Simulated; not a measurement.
# linear Rb chain: period, moment and channels by functional, part 2 of 2

How many channels does the linear Rb chain carry, and how sure is the answer?

DFT PBE, plane waves, PAW; relaxation of a chain's period (the session's first sound run).

So far, conductance of the lead as this run defines it (G₀): 1.000 in steps 3, 5, 7 and 9.

### 13. Comparing the runs

Times are for 4 threads of Arm Neoverse V2, shared host. Results by setting:

```
no.          level  cell length along the wire (Å)   time  memory (GiB)
  1            PBE                           4.547  4.9 s          0.44
  2            LDA                           4.312  3.1 s          0.38
  3         PBEsol                           4.497  4.5 s          0.43
  4           RPBE                           4.709  5.9 s          0.44
  5  PBE, NC files                           4.554   11 s          0.57
  6   PBE, no spin                           4.547  2.1 s           0.4
```

### 14. With spin-orbit coupling

This step: DFT PBE, plane waves, fully relativistic PAW; channels of a perfect chain with spin-orbit coupling.

Spin-orbit coupling mixes the spins and splits bands that cross or touch without it, so it can open or close channels. Fully relativistic datasets take the place of the scalar ones. The window is narrow, since spinor matrices are twice as large.

The input, input.yaml:

```yaml
crystal:
  lattice:
    - [7.5, 0.0, 0.0]
    - [0.0, 7.5, 0.0]
    - [0.0, 0.0, 4.547263153]
  atoms:
    - { symbol: Rb, position: [0.5, 0.5, 0.0] }
kpoints:
  mp_grid: { grid: [1, 1, 18] }
  band_path: { path: ["Γ", Z], npoints: 60 }
scf:
  occupations: { method: fermi_dirac, width: 0.05 }
hamiltonian:
  xc: pbe
  pseudopotentials: { kind: paw_fr }
output:
  transmission:
    e_range: [-0.42, 0.42]
    de: 0.035
    kmesh: [1, 1]
    reduced_basis: false
    leads: [[0, 0]]
magnetization:
  noncollinear: true
  spin_orbit: true
```

The run is started by

```sh
$ dft run input.yaml --threads 4 --pin off --max-ram 8192MiB --backend cpu --events-out ev --progress --plain --runs-dir out
```

The job ended after 4.6 min (4 threads of Arm Neoverse V2, shared host; peak memory 4.1 GiB; 16 min of CPU time).

This step gave:

```yaml
energy_at_zero_smearing: -3267.7606 eV
channels_at_the_energy_nearest_the_fermi_level_both_spins: 2
```

The open channels of the lead, both spins stays at 2 for energy from -0.42 to 0.42 eV.

The slowest values at each energy, most degenerate partners merged, listed up to 1.5 1/Å. The Im kz of the slowest decaying states by energy, zero at the Fermi level:

| energy (eV) | decay 1 (Å⁻¹) | decay 2 (Å⁻¹) | decay 3 (Å⁻¹) | decay 4 (Å⁻¹) |
| --- | --- | --- | --- | --- |
| -0.420 | 0.648 | 0.830 | 0.862 | 0.874 |
| -0.385 | 0.643 | 0.824 | 0.858 | 0.870 |
| -0.350 | 0.639 | 0.818 | 0.855 | 0.867 |
| -0.315 | 0.634 | 0.812 | 0.851 | 0.863 |
| -0.280 | 0.629 | 0.807 | 0.848 | 0.860 |
| -0.245 | 0.624 | 0.801 | 0.844 | 0.856 |
| -0.210 | 0.619 | 0.795 | 0.841 | 0.853 |
| -0.175 | 0.614 | 0.789 | 0.837 | 0.849 |
| -0.140 | 0.609 | 0.783 | 0.834 | 0.845 |
| -0.105 | 0.604 | 0.777 | 0.83 | 0.842 |
| -0.070 | 0.598 | 0.771 | 0.826 | 0.838 |
| -0.035 | 0.593 | 0.765 | 0.823 | 0.835 |
| 0.000 | 0.588 | 0.759 | 0.819 | 0.831 |
| 0.035 | 0.583 | 0.752 | 0.815 | 0.827 |
| 0.070 | 0.578 | 0.746 | 0.811 | 0.823 |
| 0.105 | 0.573 | 0.740 | 0.808 | 0.820 |
| 0.140 | 0.567 | 0.733 | 0.804 | 0.816 |
| 0.175 | 0.562 | 0.727 | 0.800 | 0.812 |
| 0.210 | 0.557 | 0.720 | 0.796 | 0.808 |
| 0.245 | 0.551 | 0.714 | 0.792 | 0.804 |
| 0.280 | 0.546 | 0.707 | 0.788 | 0.800 |
| 0.315 | 0.540 | 0.700 | 0.784 | 0.796 |
| 0.350 | 0.535 | 0.694 | 0.780 | 0.792 |
| 0.385 | 0.529 | 0.687 | 0.776 | 0.788 |
| 0.420 | 0.524 | 0.680 | 0.772 | 0.784 |

Electronic bands along the path, in eV, zero at the Fermi level:

```
  point  band 9  band 10  band 11  band 12  band 13  band 14  band 15  band 16
      Γ   -0.57    -0.57     2.04     2.04     2.10     2.10     2.42     2.42
halfway   -0.01    -0.01     2.51     2.51     2.52     2.52     2.55     2.55
      Z    1.42     1.42     1.49     1.49     2.57     2.57     2.57     2.57
```

At the computed energy nearest the Fermi level there are 2 spinor channels, and the thermal average gives 1.000 G₀.

### 15. The same system on other settings: scf.initial_density.chi_scale = 0.3

This step: DFT PBE, plane waves, PAW; channels and complex bands of a perfect chain; changed: scf.initial_density.chi_scale = 0.3.

The atoms of the run on the perfect lead (PBE) are kept and the input is varied, to see whether the result depends on it. The ELF is not written this time.

input.yaml, the sections that differ from step 14:

```yaml
scf:
  occupations: { method: fermi_dirac, width: 0.05 }
  initial_density: { chi_scale: 0.3 }
hamiltonian:
  xc: pbe
output:
  transmission:
    e_range: [-2, 2]
    de: 0.035
    kmesh: [1, 1]
    reduced_basis: true
    leads: [[0, 0]]
  dos: { projected: true, e_range: [-6, 4] }
  write_potential: true
  write_density: true
  volumetric_format: npy
# crystal, kpoints: as in step 14
# magnetization: removed
```

Elapsed: 7.8 s, on 4 threads; peak memory 0.45 GiB.

This step gave:

- energy at zero smearing: -3267.2480 eV

Open channels of the lead, one spin against energy, zero at the Fermi level:

```
energy (eV)  open channels of the lead, one spin
     -0.600                                    0
     -0.390                                    1
     -0.215                                    1
     -0.005                                    1
      0.205                                    1
      0.415                                    1
      0.590                                    1
      0.800                                    1
      1.010                                    1
      1.185                                    1
      1.395                                    1
      1.605                                    1
      1.815                                    1
```

It took 7.8 s against 8.2 s for the run it varies, and the conductance is 1.000 G₀ against 1.000 G₀.

The channels at the energy nearest the Fermi level, one spin and conductance of the lead as this run defines it stay within 0.2 % plus 0.001 of the run it varies.

### 16. What came out

```yaml
cell_length_pbe: 4.547 Å
cell_length_lda: 4.312 Å
cell_length_pbesol: 4.497 Å
cell_length_rpbe: 4.709 Å
cell_length_pbe_nc_files: 4.554 Å
cell_length_pbe_no_spin: 4.547 Å
conductance_pbe: 1.000 G₀
conductance_lda: 1.000 G₀
conductance_pbesol: 1.000 G₀
conductance_rpbe: 1.000 G₀
conductance_with_spin_orbit_coupling: 1.000 G₀
```

What this shows: Under PBE the cell's length is 4.55 Å, no moment survives, and it is a metal with 1 channel a spin next to the Fermi level, 1.000 G₀ at 300 K. The cell's length spans 9.2 % over the functionals, shortest under LDA and longest under RPBE. A perfect wire passes every open channel, so the conductance counts half a G₀ for each forward-moving state at the Fermi level, spin by spin. Transport is coherent and elastic here: the atoms are frozen, so scattering by vibrations plays no part. The box is narrow for bonds this long, so the chain feels its sideways images. The lead's cell of one atom keeps the chain straight and evenly spaced; a zigzag or dimerised form may lie lower.

[Logs are printed without paths, hosts, clocks, repeated set-up lines and the standing remarks that a program may print on its own settings, such as how far it seeks lower states.]

[Hosts, paths, dates, database ids (printed as entryN), source tags and the programs' standing remarks are cut or masked in the printed files.]
